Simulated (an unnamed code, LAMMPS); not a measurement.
# A ladder of settings on free surface of ionic liquid triethylsulfonium formate with water at 340 K (81 atoms), part 2 of 2

Aim: see how far forces, energy and gap of free surface of ionic liquid triethylsulfonium formate with water at 340 K (81 atoms) move when the settings change, and what each change costs. A setting counts as converged where the r.m.s. difference of forces stays under 1 % of the r.m.s. force.

unnamed code; Kohn-Sham DFT, PBE+D4, PAW (set soft_2), plane waves.

The cell: 21 C, 3 S, 50 H and 7 O. The network of contacts between molecules at the start is that of the classical potential that made the cell. Beside vacuum, support functions can miss their usual error bounds without a warning. Sampling is at Γ alone, for a cell whose shortest periodic width is 9 Å.

So far. Step 11 (Functional PBEsol+D4): Forces differ from the reference by 127 meV/Å r.m.s., 13 % of their size; the gap by +0.023 eV. Step 12 (Other settings): Forces differ from the reference by 0.26 meV/Å r.m.s., 0.027 % of their size, well within a tolerance of 1 %.

## (14) What the reference run shows

With the settings judged, the reference run is read for its physics.

Neighbours are counted within 1.34 Å (H-C), 1.21 Å (H-O), 1.85 Å (C-C), 1.68 Å (C-O), 2.21 Å (C-S).

Length of the force by element and coordination:

```tsv
element	coordination	atoms	mean length of the force (eV/Å)	spread	least	most
C	all	21	2.06	0.816	0.567	3.54
C	3	3	1.30	0.242	1.11	1.64
C	4	18	2.19	0.809	0.567	3.54
H	all	50	1.09	0.567	0.184	2.57
O	all	7	0.981	0.480	0.465	1.76
O	1	6	1.05	0.483	0.465	1.76
O	2	1	0.550	0	0.550	0.550
S	all	3	3.14	0.683	2.17	3.67
```

Löwdin charges by element and coordination (they lack the spilled electrons, 0.036 e an atom on average):

```tsv
element	coordination	atoms	mean charge (e)	spread	least	most
C	all	21	-0.279	0.296	-0.490	0.439
C	3	3	0.433	0.0052	0.427	0.439
C	4	18	-0.398	0.0611	-0.490	-0.283
H	all	50	0.211	0.0569	0.023	0.383
O	all	7	-0.579	0.0885	-0.784	-0.502
O	1	6	-0.545	0.0312	-0.595	-0.502
O	2	1	-0.784	0	-0.784	-0.784
S	all	3	0.749	0.0218	0.729	0.779
```

States in the cell by windows of 1 eV, zero at the Fermi level; the larger projections on atomic orbitals stand beside the total:

```tsv
from (eV)	to (eV)	total	C p	H s	O p	S p	C s
-14	-13	4.5	0.8	1.0	0.0	0.0	1.8
-13	-12	1.5	0.3	0.5	0.0	0.1	0.6
-12	-11	12.4	2.5	4.0	0.0	0.7	4.7
-11	-10	4.1	1.1	1.2	0.0	0.3	1.1
-10	-9	0.0	0.0	0.0	0.0	0.0	0.0
-9	-8	11.2	5.7	2.2	0.7	1.4	0.6
-8	-7	22.6	12.7	5.1	1.1	1.8	0.8
-7	-6	9.5	5.4	2.4	0.8	0.5	0.1
-6	-5	30.2	15.8	6.4	4.2	2.0	0.1
-5	-4	33.9	15.5	7.8	6.6	2.7	0.1
-4	-3	8.5	4.3	2.9	0.4	0.7	0.0
-3	-2	2.0	0.1	0.1	1.6	0.0	0.0
-2	-1	3.5	0.0	0.0	3.4	0.0	0.0
-1	0	14.8	0.2	1.0	13.3	0.0	0.1
0	1	1.7	0.0	0.3	1.4	0.0	0.0
1	2	3.1	0.9	0.2	0.0	1.1	0.4
2	3	8.9	2.6	0.5	0.0	3.3	1.1
3	4	5.8	0.5	1.9	0.1	0.0	0.7
4	5	18.1	3.8	4.1	0.7	0.7	1.3
```

With fixed occupations the program's Fermi level is the highest filled level; weight inside the gap is the broadening of levels at its edges.

Between -22 and -14 eV lie 34 more states.

The levels nearest the highest filled one (over half full), pooled over k-points and spins:

```tsv
level less the highest filled one (eV)	occupation
-0.679	2
-0.549	2
-0.319	2
-0.298	2
-0.0663	2
0	2
1.73	0
1.98	0
2.19	0
2.42	0
2.43	0
2.62	0
```

Planar average of the electrostatic potential energy along the normal, with the Fermi level as zero, after a running mean with a triangular window 4 Å wide at its base:

```tsv
height (Å)	potential energy (eV)
0.0	4.54
0.6	4.60
1.2	4.67
1.8	4.73
2.4	4.75
3.0	4.61
3.7	4.01
4.3	3.06
4.9	1.81
5.5	0.55
6.1	-0.54
6.7	-1.17
7.3	-1.44
7.9	-1.35
8.4	-1.03
9.0	-0.56
9.6	-0.03
10.2	0.71
11.0	1.75
11.6	2.34
12.2	2.39
12.7	1.89
13.3	1.03
13.9	0.27
14.5	0.01
15.1	0.34
15.7	1.31
16.3	2.41
16.9	3.33
17.5	3.89
18.2	4.14
18.8	4.24
19.4	4.31
20.0	4.38
20.6	4.45
21.2	4.52
```

Electrostatic potential energy in the ca plane at fractional y = 0.325, with atoms of H and C and S and O within 0.2 Å of it. With pseudopotentials it is smooth inside the atoms' cores, unlike the true potential.

Ten even steps from '0' (-32 eV) to '9' (4 eV), each cell a mean:
```
99999999999999999999865788874489999999999999
99999999999999999999988898878899999999999999
99999999999999999999999999888999999999999999
99999999999999999888999999889999999999999999
99999999999999999878899999889999999999999999
99999999999999998878899999999999999999999889
99999999999999999888999999999999999999999878
99999999999999999999999999999998899999998767
99999999999999999999999999999961059999998424
99999999999999999999999999999830029999986000
99999999999999999999999999999730039999985000
99999999999999999999999999878654489999987312
99999999999999889999999998314657899999987667
99999999999999889999999997003778999999887778
99999999999999999999999999426999999999887667
99999999999999999999999999999999999888873114
99999999999999999999999999999999998788750000
99999999999999999999999999999999988778740000
99999999999999999999999999999999998888851001
99999999999999999999999999999999999998875336
99999999999999999999988899998899999999888778
99999999999999999999864789985589999999998889
99999999999999999999820688870069999999999999
```
Columns run along c (16.0 Å, from fractional 0.00 to 0.75 of the cell; values clipped at the 3rd and 97th percentile), rows up along a (8.6 Å). Atoms in or near the plane, at fractional coordinates: H at (0.49, 0.01), H at (0.37, 0.01), C at (0.72, 0.55), S at (0.71, 0.24), O at (0.54, 0.57).

Valence density in the ca plane at fractional y = 0.325, with atoms of H and C and S and O within 0.2 Å of it. It is the smooth field of the valence electrons, not physical close to the nuclei.

Ten steps, logarithmic in the rise over the least value, from '0' (0.0 e/Å³) to '9' (7.0 e/Å³), each cell a mean:
```
00000124432345642000000000000000000000000000
00000012222244431000000000000000000000000000
00000000111233310000000000000000000000000000
00011100001233210000000000000000000000000000
00123210000122100010000000000000000000000000
00123210000011001111000000121100000000000000
00012110000000012221000001343210000000000000
00000000000000124542100002455310000000000000
00000000000000247874200013566532100000000000
00000000000011358996310013677654100000000000
00000000001222368985210024677775200000000000
11100000012455456763100124566654100000000000
11100000013687655432100123454332100000000000
11100000014788643210001123443210000000000000
01000000013576432100011123443210000000000000
00000000001344210001122234555420000000000000
00000000000111100001333345556531000000000000
00000000000000000002343345546531000000000000
00000000000000000001233345556531000000000000
00000001110000000000111224454320000000000000
00000012221112210000000112232110000000000000
00000124432224431000000111111000000000000000
00000136642245652000000011000000000000000000
```
Columns run along c (16.0 Å, from fractional 0.25 to 1.00 of the cell), rows up along a (8.6 Å). Atoms in or near the plane, at fractional coordinates: H at (0.49, 0.01), H at (0.37, 0.01), C at (0.72, 0.55), S at (0.71, 0.24), H at (0.77, 0.53), O at (0.54, 0.57).

Mean Löwdin charges: C -0.28, H +0.21, O -0.58, S +0.75 e (they miss 1.5 % of the electrons, so they add up to more than the cell's charge). The potential slopes across the vacuum by 0.12 eV/Å: the slab bears a dipole, and with periodic images along the normal there is no flat vacuum level to read.

## (15) Structure statistics

These statistics describe the geometry on which the runs were made.

Normalised to the volume that the atoms fill. Pair distribution functions g(r), in bins of 0.2 Å:

```tsv
r (Å)	total	H-H	H-C	H-O	H-S	C-C	C-O
0.90	0.26	0.00	0.00	2.43	0.00	0.00	0.00
1.10	4.97	0.00	15.55	0.00	0.00	0.00	0.00
1.30	0.47	0.00	0.00	0.00	0.00	0.00	10.45
1.50	0.49	0.00	0.00	0.00	0.00	7.33	0.00
1.70	1.25	3.06	0.00	0.44	0.00	0.00	0.00
1.90	0.78	0.86	0.20	0.94	0.00	0.00	0.00
2.10	1.25	0.43	3.00	1.10	0.00	0.00	0.00
2.30	0.78	1.05	0.62	0.41	1.44	0.00	0.00
2.50	1.15	1.83	0.17	0.55	6.57	0.28	0.00
2.70	1.01	0.66	0.89	1.27	1.84	2.02	0.00
2.90	1.04	1.03	1.19	0.97	2.54	0.00	0.00
3.10	0.74	0.71	0.59	1.32	1.99	0.58	0.27
3.30	0.63	0.45	0.57	1.06	0.51	0.85	1.73
3.50	0.74	0.90	0.65	0.96	0.44	0.31	1.12
3.70	0.92	0.97	0.85	1.10	1.54	0.27	1.42
3.90	1.03	1.31	0.79	1.24	0.55	0.72	1.44
4.10	1.04	0.71	1.33	1.17	0.48	1.75	1.30
4.30	0.97	0.87	1.21	1.00	0.43	0.60	1.65
4.50	1.09	0.99	1.03	1.54	0.14	1.72	1.23
4.70	0.96	1.03	0.82	1.10	0.12	1.43	1.61
4.90	1.03	0.98	1.08	0.96	0.79	1.07	1.48
5.10	0.98	1.02	1.11	0.62	0.72	1.06	0.96
5.30	0.99	0.96	0.96	1.12	0.67	1.18	0.99
5.50	0.98	0.92	0.99	1.10	0.98	1.16	0.64
5.70	0.85	0.82	0.79	1.10	1.07	0.51	1.10
5.90	0.86	0.88	0.73	0.96	0.93	0.74	1.34
6.10	0.79	0.79	0.86	0.65	0.58	0.84	0.52
6.30	0.80	0.84	0.72	0.82	1.16	0.79	0.62
```

Bonds by pair of elements; cutoffs follow the first minimum of g(r), held within bounds set by covalent radii, and pairs that aren't listed don't count as bonded:

```tsv
pair A-B	cutoff (Å)	bonds	mean length (Å)	spread (Å)	shortest (Å)	B about A	A about B
H-C	1.34	48	1.09	0.034	1.04	0.96	2.29
H-O	1.21	2	1	0	1	0.04	0.286
C-C	1.85	9	1.50	0.04	1.44	0.857	0.857
C-O	1.68	6	1.25	0.012	1.23	0.286	0.857
C-S	2.21	9	1.84	0.032	1.78	0.429	3
```

How many atoms have how many bonded neighbours:

```tsv
element	mean	1	2	3	4
C	3.86	0	0	3	18
H	1	50	0	0	0
O	1.14	6	1	0	0
S	3	0	0	3	0
```

By these cutoffs 86 % of C atoms have 4, all H atoms have 1, 86 % of O atoms have 1 and all S atoms have 3 bonded neighbours.

Local excerpt of 10 atoms (numbers count through the whole input) about S25, which bears the longest force; x, y, z are measured from there.

```tsv
atom	x	y	z	distance (Å)	bonds	Löwdin charge (e)	Fx	Fy	Fz (eV/Å)
S25	0.00	0.00	0.00	0.00	3	0.78	2.11	-2.87	-0.86
C26	-1.40	-0.99	-0.48	1.78	4	-0.36	0.89	-1.59	-0.68
C28	0.94	-0.37	-1.57	1.87	4	-0.32	1.24	1.86	-0.50
C24	0.93	-1.39	0.86	1.88	4	-0.37	-0.70	0.49	3.13
H36	-1.91	-1.34	0.37	2.36	1	0.24	-1.00	-0.29	2.04
H35	-1.14	-1.93	-1.01	2.46	1	0.22	0.69	0.39	0.19
H40	1.04	-1.44	-1.71	2.46	1	0.24	-0.68	-0.71	-0.07
H41	0.46	0.14	-2.44	2.48	1	0.22	0.07	-0.30	0.66
H33	0.92	-2.31	0.35	2.51	1	0.23	-0.67	-1.00	-1.55
H34	1.96	-1.20	1.02	2.52	1	0.24	1.13	1.00	-0.27
```

The column of bonds counts only the pairs H-C within 1.34 Å, H-O within 1.21 Å, C-C within 1.85 Å, C-O within 1.68 Å, C-S within 2.21 Å; other neighbours, such as metal atoms beside each other in a compound, aren't counted, and periodic images can show an atom twice.

## (16) Outcome

| Property | Result |
| --- | --- |
| free energy per atom | -157.3606 eV/atom |
| r.m.s. force component | 0.9481 eV/Å |
| gap (highest filled to lowest empty level) | 1.733 eV |
| wall time of the 7 DFT runs | 3.4 min |

In words: No finished run tests a higher cutoff or a denser k-mesh on its own, so convergence there is open. Of the numerical variants, scf.convergence.dr2_threshold = 0.0001, scf.occupations.method = "methfessel_paxton" and scf.occupations.width = 0.15 (0.027 %) and support functions low (0.69 %) stay within 1 % of the reference; cutoff 300 eV (7.7 %) lies over 1 %. Among the changes of functional, dispersion, potentials or spin set against this reference, functional PBEsol+D4 moves the forces most, by 127 meV/Å r.m.s. (13 %). At 81 atoms the run with support functions low takes roughly 8.6 times the time of plane waves (whose run also made extra analyses, so the like-for-like ratio is larger), in 16 SCF cycles against 10. Differences between support functions and plane waves include what basis error the plane-wave run still has.

Filled and empty levels are parted by 1.73 eV (at Γ alone); a semilocal functional tends to put such gaps too low. With the cutoffs above, 86 % of C atoms have 4, all H atoms have 1, 86 % of O atoms have 1 and all S atoms have 3 bonded neighbours.

Caveats: The force components of 0.95 eV/Å r.m.s. come partly from thermal motion and partly from the difference between the classical potential and DFT, above all in bond lengths inside molecules. The slab bears a dipole and has periodic images along its normal, so a spurious field crosses the vacuum.

Wall times in the study that this comes from, which may hold more runs than are used here (H50C21S3O7, 81 atoms), on shared hosts:

| program | run | level | k-mesh | cutoff | hardware | wall time |
| --- | --- | --- | --- | --- | --- | --- |
| unnamed code | SCF and DOS | PBE+D4 | 1×1×1 | 420 eV | 4 threads of Intel Xeon Platinum 8488C (Sapphire Rapids) | 9.2 s |
| unnamed code | SCF and DOS (altered settings) | PBE+D4 | 1×1×1 | 300 eV | 4 threads of Intel Xeon Platinum 8488C (Sapphire Rapids) | 5.7 s |
| unnamed code | SCF and DOS | PBE+D4 | 1×1×1 | 1380 eV | 4 threads of Intel Xeon Platinum 8488C (Sapphire Rapids) | 86 s |
| unnamed code | SCF and DOS | PBE+D3(BJ) | 1×1×1 | 420 eV | 4 threads of Intel Xeon Platinum 8488C (Sapphire Rapids) | 8.5 s |
| unnamed code | SCF and DOS | PBE+D4, low-accuracy support functions | 1×1×1 | 420 eV | 4 threads of Intel Xeon Platinum 8488C (Sapphire Rapids) | 79 s |
| unnamed code | SCF and DOS | PBEsol+D4 | 1×1×1 | 420 eV | 4 threads of Intel Xeon Platinum 8488C (Sapphire Rapids) | 8.6 s |
| unnamed code | SCF and DOS (altered settings) | PBE+D4 | 1×1×1 | 420 eV | 4 threads of Intel Xeon Platinum 8488C (Sapphire Rapids) | 8.7 s |

[Logs are printed without paths, hosts, clocks, repeated set-up lines and the standing remarks that a program may print on its own settings, such as how far it seeks lower states.]

[Hosts, paths, dates, database ids (printed as entryN), source tags and the programs' standing remarks are cut or masked in the printed files.]
